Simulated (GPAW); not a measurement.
# 1T-HfTe2 monolayer: work function by functional and basis, part 2 of 2

How far do functional and basis move the work function of 1T-HfTe2 monolayer?

GPAW 26.7.0; GPAW, PAW setups; layer in a repeated cell with vacuum, relaxation of atoms and in-plane cell (the session's first sound run).

So far, upper work function (eV): step 3 (the slab's potential, PBE, GPAW) 4.78; step 5 (self-consistent run: xc = "LDA") 5.07; step 6 (self-consistent run: xc = "revPBE") 4.67; step 7 (OptPBE vdW: xc = "optPBE-vdW", GPAW, PAW setups, GPAW) 4.95; step 8 (self-consistent run: xc = "vdW-DF2", GPAW, PAW setups, GPAW) 5.03.

## (9) Real-space grid: mode = "fd"

Level of this step: GPAW, PAW setups; slab in vacuum (GPAW).

A real-space grid is a second complete basis, so it checks the plane-wave result.

Contents of run.py:

```python
import json
import numpy as np
from ase import Atoms
from gpaw import GPAW

slab = Atoms(
    ['Te', 'Hf', 'Te'],
    positions=[
        [1.98823, 1.14790, 9.00000],
        [-0.00000, 0.00000, 10.76837],
        [-0.00000, 2.29581, 12.53675]],
    cell=[[3.97645, 0.0, 0.0], [-1.98823, 3.44371, 0.0], [0.0, 0.0, 21.5368]],
    pbc=[True, True, False])

slab.calc = GPAW(mode='fd', h=0.18, xc='PBE', kpts={'size': (9, 9, 1), 'gamma': True},
                 occupations={'name': 'fermi-dirac', 'width': 0.05}, nbands='160%',
                 convergence={'density': 1e-05}, maxiter=200,
                 poissonsolver={'dipolelayer': 'xy'},
                 symmetry={'tolerance': 1e-3}, txt='slab.txt')
result = {}
energy = slab.get_potential_energy()
fermi = slab.calc.get_fermi_level()
v = slab.calc.get_electrostatic_potential().mean((0, 1)) - fermi
n = slab.calc.get_pseudo_density().mean((0, 1))
L = slab.cell[2, 2]
z = np.arange(len(v)) * L / len(v)
low, high = slab.positions[:, 2].min(), slab.positions[:, 2].max()
below, above = np.interp([low - 6.8, high + 6.8], z, v)
slopes = [np.interp(x, z, np.gradient(v, z)) for x in (low - 6.8, high + 6.8)]
eps = np.array([[slab.calc.get_eigenvalues(k, s) for k in range(len(slab.calc.get_ibz_k_points()))]
                for s in range(slab.calc.get_number_of_spins())]) - fermi
top, bottom = eps[eps < 0].max(), eps[eps > 0].min()
dipole = slab.get_dipole_moment()[2]
print(f'energy {energy:.4f} eV, Fermi level {fermi:.4f} eV, dipole {dipole:.5f} e A')
print(f'potential 6.8 A off the faces, from the Fermi level: lower {below:.4f} eV, upper {above:.4f} eV')
print(f'slope of the potential there: lower {slopes[0]:.5f}, upper {slopes[1]:.5f} eV/A')
print(f'nearest levels on the mesh: {top:.4f} and {bottom:.4f} eV')
print('magnetic moment', round(slab.get_magnetic_moment(), 3))
result.update(energy=energy, fermi=fermi, dipole=dipole, below=below, above=above, slopes=slopes, edges=[top, bottom],
              z=z.tolist(), v=v.tolist(), n=n.tolist(), positions=slab.positions.tolist(),
              forces=slab.get_forces(apply_constraint=False).tolist(), moments=slab.get_magnetic_moments().tolist())
json.dump(result, open('result.json', 'w'))
```

Started as:

```sh
OMP_NUM_THREADS=1 OPENBLAS_NUM_THREADS=1 python run.py
```

Output:

```text
energy -16.3981 eV, Fermi level -4.7753 eV, dipole -0.00065 e A
potential 6.8 A off the faces, from the Fermi level: lower 4.7711 eV, upper 4.7796 eV
slope of the potential there: lower -0.00000, upper 0.00000 eV/A
nearest levels on the mesh: -0.2088 and 0.0382 eV
magnetic moment 0.0
```

Run time: 65 s. Hardware: 1 thread of Arm Neoverse V2, shared host; peak memory 0.52 GiB.

Numbers from this step:

| Property | Result |
| --- | --- |
| dipole along the normal | -6.46e-4 e·Å |
| levels nearest the Fermi level on the mesh | -0.2088, 0.03818 eV from the Fermi level |
| upper work function | 4.780 eV |
| lower work function | 4.771 eV |

The electrostatic potential energy of an electron (without an applied field's), less the Fermi level, planar mean by z:

| z (Å) | electrostatic potential energy of an electron (without an applied field's), less the Fermi level, planar mean (eV) |
| --- | --- |
| 0 | 4.78 |
| 1 | 4.77 |
| 2 | 4.77 |
| 3 | 4.77 |
| 4 | 4.77 |
| 5 | 4.77 |
| 6 | 4.76 |
| 7 | 4.59 |
| 8 | 1.71 |
| 9 | -15.4 |
| 10 | -4.71 |
| 11 | -12.5 |
| 12 | -7.25 |
| 13 | -6.95 |
| 14 | 3.94 |
| 15 | 4.73 |
| 16 | 4.78 |
| 17 | 4.78 |
| 18 | 4.78 |
| 19 | 4.78 |
| 20 | 4.78 |
| 21 | 4.78 |

The upper face's work function is 4.780 eV, against 4.778 eV in the first plane-wave PBE run at this geometry.

## (10) Atomic orbitals: mode = "lcao"

Atom-centred orbitals end a few angstrom from the surface, which tests how much the density's tail matters.

run.py, as its differences from that of step 9:

```diff
@@ -14,4 +14,4 @@
 
-slab.calc = GPAW(mode='fd', h=0.18, xc='PBE', kpts={'size': (9, 9, 1), 'gamma': True},
-                 occupations={'name': 'fermi-dirac', 'width': 0.05}, nbands='160%',
+slab.calc = GPAW(mode='lcao', basis='dzp', h=0.18, xc='PBE', kpts={'size': (9, 9, 1), 'gamma': True},
+                 occupations={'name': 'fermi-dirac', 'width': 0.05}, nbands='120%',
                  convergence={'density': 1e-05}, maxiter=200,
```

Output:

```text
energy -15.5643 eV, Fermi level -4.6663 eV, dipole -0.00065 e A
potential 6.8 A off the faces, from the Fermi level: lower 4.6620 eV, upper 4.6705 eV
slope of the potential there: lower 0.00000, upper 0.00000 eV/A
nearest levels on the mesh: -0.2032 and 0.0372 eV
magnetic moment 0.0
```

Run time: 43 s. Hardware: 1 thread; peak memory 0.32 GiB.

This step gave:

```
dipole along the normal                    : -6.47e-4 e·Å
levels nearest the Fermi level on the mesh : -0.2032, 0.03718 eV from the Fermi level
upper work function                        : 4.671 eV
lower work function                        : 4.662 eV
```

The electrostatic potential energy of an electron (without an applied field's), less the Fermi level, planar mean by z:

| z (Å) | electrostatic potential energy of an electron (without an applied field's), less the Fermi level, planar mean (eV) |
| --- | --- |
| 0.0 | 4.67 |
| 0.5 | 4.66 |
| 1.0 | 4.66 |
| 1.5 | 4.66 |
| 2.0 | 4.66 |
| 2.5 | 4.66 |
| 3.0 | 4.66 |
| 3.5 | 4.66 |
| 4.0 | 4.66 |
| 4.5 | 4.66 |
| 5.0 | 4.66 |
| 5.5 | 4.66 |
| 6.0 | 4.66 |
| 6.5 | 4.65 |
| 7.0 | 4.55 |
| 7.5 | 4.02 |
| 8.0 | 1.74 |
| 8.5 | -6.07 |
| 9.0 | -15.5 |
| 9.5 | -8.00 |
| 10.0 | -4.87 |
| 10.5 | -12.1 |
| 11.0 | -12.6 |
| 11.5 | -5.10 |
| 12.0 | -7.38 |
| 12.5 | -15.4 |
| 13.0 | -6.93 |
| 13.5 | 1.42 |
| 14.0 | 3.95 |
| 14.5 | 4.54 |
| 15.0 | 4.65 |
| 15.5 | 4.67 |
| 16.0 | 4.67 |
| 16.5 | 4.67 |
| 17.0 | 4.67 |
| 17.5 | 4.67 |
| 18.0 | 4.67 |
| 18.5 | 4.67 |
| 19.0 | 4.67 |
| 19.5 | 4.67 |
| 20.0 | 4.67 |
| 20.5 | 4.67 |
| 21.0 | 4.67 |

The upper face's work function is 4.671 eV, against 4.778 eV in the first plane-wave PBE run at this geometry.

## (11) All levels side by side

Times are for 1 thread of Arm Neoverse V2, shared host. The runs compared:

| no. | run | upper work function (eV) | lower work function (eV) | time | memory (GiB) |
| --- | --- | --- | --- | --- | --- |
| 1 | pw | 4.778 | 4.769 | 23 s | 0.22 |
| 2 | RPBE | 4.665 | 4.656 | 23 s | 0.22 |
| 3 | LDA | 5.068 | 5.059 | 21 s | 0.21 |
| 4 | revPBE | 4.672 | 4.663 | 23 s | 0.22 |
| 5 | optPBE vdW | 4.948 | 4.939 | 33 s | 0.42 |
| 6 | vdW DF2 | 5.032 | 5.024 | 31 s | 0.42 |
| 7 | fd | 4.780 | 4.771 | 65 s | 0.52 |
| 8 | lcao | 4.671 | 4.662 | 43 s | 0.32 |

## (12) Side by side

Results and costs are gathered.

This step: comparison of work functions, dipole and cost (GPAW 26.7.0).

Ladder, by row:

| step | code | work function, upper (eV) | work function, lower (eV) | dipole (e Å) | wall time (s) | peak memory (GiB) | threads |
| --- | --- | --- | --- | --- | --- | --- | --- |
| pw | GPAW | 4.778 | 4.769 | -0.001346 | 22.79 | 0.22 | 1 |
| RPBE | GPAW | 4.665 | 4.656 | -0.001342 | 22.84 | 0.22 | 1 |
| LDA | GPAW | 5.068 | 5.059 | -0.00136 | 20.82 | 0.21 | 1 |
| revPBE | GPAW | 4.672 | 4.663 | -0.001343 | 22.67 | 0.22 | 1 |
| optPBE-vdW | GPAW | 4.948 | 4.939 | -0.001343 | 33.06 | 0.42 | 1 |
| vdW-DF2 | GPAW | 5.032 | 5.024 | -0.001344 | 30.64 | 0.42 | 1 |
| fd | GPAW | 4.78 | 4.771 | -6.46e-4 | 64.55 | 0.52 | 1 |
| lcao | GPAW | 4.671 | 4.662 | -6.47e-4 | 43.32 | 0.32 | 1 |

## (13) A changed run

One more run, with changed settings.

This step: GPAW, PAW setups; slab in vacuum (GPAW 26.7.0).

run.py, as its differences from that of step 10:

```diff
@@ -3,3 +3,4 @@
 from ase import Atoms
-from gpaw import GPAW
+from gpaw import GPAW, PW
+from gpaw.external import ConstantElectricField
 
@@ -12,8 +13,8 @@
     cell=[[3.97645, 0.0, 0.0], [-1.98823, 3.44371, 0.0], [0.0, 0.0, 21.5368]],
-    pbc=[True, True, False])
+    pbc=[True, True, True])
 
-slab.calc = GPAW(mode='lcao', basis='dzp', h=0.18, xc='PBE', kpts={'size': (9, 9, 1), 'gamma': True},
-                 occupations={'name': 'fermi-dirac', 'width': 0.05}, nbands='120%',
-                 convergence={'density': 1e-05}, maxiter=200,
-                 poissonsolver={'dipolelayer': 'xy'},
+slab.calc = GPAW(mode=PW(400), xc='PBE', kpts={'size': (9, 9, 1), 'gamma': True},
+                 occupations={'name': 'fermi-dirac', 'width': 0.05}, nbands='160%',
+                 convergence={'density': 1e-05}, maxiter=50,
+                 external=ConstantElectricField(0.1, [0, 0, 1]),
                  symmetry={'tolerance': 1e-3}, txt='slab.txt')
```

Output:

```text
energy -16.3821 eV, Fermi level -1.3052 eV, dipole 0.06355 e A
potential 6.8 A off the faces, from the Fermi level: lower 4.8608 eV, upper 4.6892 eV
slope of the potential there: lower 0.03908, upper 0.03891 eV/A
nearest levels on the mesh: -0.2083 and 0.0381 eV
magnetic moment 0.0
```

It took 79 s on 1 thread; peak memory 0.31 GiB.

The run finished. A setting was moved off its sound value on purpose, so it serves as a test and not as the result.

The fault put into the input: a field without a dipole layer in a repeating cell (field = 0.1, dipole = false and pbc_z = true).

The two runs compared:

| quantity | this run | sound run | difference |
| --- | --- | --- | --- |
| dipole along the normal (e·Å) | 0.063555 | -0.0013463 | 0.0649 |

The two runs differ clearly in the dipole along the normal: 0.0636 e·Å against -0.00135 e·Å.

## (14) What came out

```json
{
 "work function, upper and lower face": "4.778 and 4.769 eV",
 "dipole along the normal": "-0.0013 e Å, near the numerical noise"
}
```

What this shows: With plane waves and PBE the work function is 4.78 eV on the upper face and 4.77 eV on the lower. Over the sound runs of the table the upper face's work function spans 4.665 (RPBE) to 5.068 eV (LDA). Atomic orbitals miss the plane-wave value by -0.11 eV, since they describe the tail of the density in the vacuum poorly. The small printed dipole stands for a step of 18 meV from the lower to the upper face, and the probes find 8.5 meV; values this small are near the numerical noise of both. The layer's cell and atoms come from the relaxation; spin-orbit coupling and temperature are left out.

[Logs are printed without paths, hosts, clocks, repeated set-up lines and the standing remarks that a program may print on its own settings, such as how far it seeks lower states.]

[Hosts, paths, dates, database ids (printed as entryN), source tags and the programs' standing remarks are cut or masked in the printed files.]
